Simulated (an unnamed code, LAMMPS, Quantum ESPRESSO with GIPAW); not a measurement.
# Al6B6Li6O21: predicting 11B parameters site by site

The model is an aluminoborate glass of 39 atoms, Al6B6Li6O21, relaxed by DFT.

```
Al B Li O
1.0
     7.30885    0.00000    0.00000
     0.00000    7.30885    0.00000
     0.00000    0.00000    7.30885
Al B Li O
6 6 6 21
Direct
  0.67780 0.91444 0.44634
  0.78863 0.58409 0.23064
  0.23185 0.59624 0.97342
  0.33758 0.73462 0.63874
  0.12660 0.20730 0.85931
  0.98691 0.15302 0.31737
  0.10150 0.80969 0.19668
  0.30627 0.41715 0.34944
  0.54181 0.19186 0.80641
  0.79056 0.24182 0.02278
  0.97797 0.89396 0.68214
  0.64730 0.31072 0.47458
  0.05712 0.49557 0.58121
  0.68085 0.56931 0.72350
  0.31362 0.12639 0.52299
  0.49921 0.28922 0.13370
  0.40964 0.73074 0.29050
  0.52034 0.85756 0.00044
  0.00875 0.07892 0.69590
  0.29911 0.57873 0.46262
  0.44381 0.65446 0.83760
  0.32263 0.45923 0.15550
  0.36175 0.15160 0.82249
  0.63195 0.29105 0.67764
  0.00467 0.65438 0.14704
  0.11654 0.77506 0.72690
  0.14501 0.30398 0.40024
  0.75739 0.47372 0.44487
  0.96611 0.17510 0.06328
  0.47037 0.29428 0.38848
  0.65441 0.12537 0.95298
  0.65750 0.78451 0.23889
  0.11086 0.43818 0.83169
  0.73274 0.41081 0.06860
  0.80993 0.82450 0.62933
  0.25957 0.82753 0.09732
  0.04752 0.92377 0.33329
  0.45056 0.90982 0.52094
  0.75511 0.14430 0.39564
```

Atoms are numbered through the whole cell, in this order.

```
atom  surroundings                                             further  mean bond (Å)  bridge angle (°)
  B7          B[3]  next 3 Al (an anion bridges three) (a shared edge)          1.372               111
  B8          B[4]                                      next 3 Al, 1 B          1.478               147
  B9          B[3]                                      next 1 Al, 2 B          1.383               138
 B10          B[3]             next 3 Al, 1 B (an anion bridges three)          1.386               128
 B11          B[3]                                           next 3 Al          1.377               130
 B12          B[4]             next 3 Al, 2 B (an anion bridges three)          1.488               134
```

**Question.** What NMR parameters does DFT with PBEsol give for these sites (GIPAW shieldings, PAW field gradients)?

σ_iso is given with the printed shape term taken off. C_Q is for 11B.

```
atom  σ_iso (ppm)  span (ppm)  C_Q (MHz)   η_Q
  B7         67.6        16.3       2.50  0.11
  B8         87.4         8.8      -0.47  0.90
  B9         72.5        36.3       2.43  0.38
 B10         67.1        21.5       2.69  0.20
 B11         68.7         9.2       2.70  0.05
 B12         86.4        15.9      -0.78  0.81
```

Higher coordination shields B: the mean shift (read from the shieldings) drops by 18 ppm for each further neighbour. Planar BO3 has the far larger coupling (P_Q 2.6 against 0.7 MHz), which broadens its line and pulls it towards the narrow BO4 line, the more so the weaker the magnet. The shares of structural units belong to this one small cell, cooled at 10 K/ps, and are not those of a real glass; strain and the lack of motion tend to raise C_Q of tetrahedral and modifier sites. The cell's shape was held, which leaves principal stresses that differ by up to 5.6 GPa. The response used a single k-point, (¼, ¼, ¼). In tests on three oxide cells of about 25 atoms that left errors of 1 to 3.5 ppm on Si and Al, under 1 ppm on B, Li and H and 5 to 12 ppm on O (r.m.s., against a shifted 2×2×2 mesh); other nuclei were not tested. Spans missed by up to 10 ppm on Si and Al and by tens of ppm on O, so none are given for anions.

Simulated data, not a measurement (program: the unnamed code and Quantum ESPRESSO with GIPAW).

Wall times in the study that this comes from, which may hold more runs than are used here (PBEsol, Li2Al2B2O7, 39 atoms), on shared hosts:

| program | run | k-mesh | cutoff | hardware | wall time |
| --- | --- | --- | --- | --- | --- |
| unnamed code | SCF and fields at the nuclei | 2×2×2 | 420 eV | 2 threads of Intel Xeon at 2.30GHz | 16 s |

Each time is that of one step. Some steps read the files of earlier runs, which need not all be listed here.

[Logs are printed without paths, hosts, clocks, repeated set-up lines and the standing remarks that a program may print on its own settings, such as how far it seeks lower states.]

[Hosts, paths, dates, database ids (printed as entryN), source tags and the programs' standing remarks are cut or masked in the printed files.]

[Where a shifted k mesh is named, it is that of the shielding runs; field gradients and relaxations by the unnamed code can have run on the unshifted mesh.]

[This study's Quantum ESPRESSO runs used a patched development version (8.0dev).]
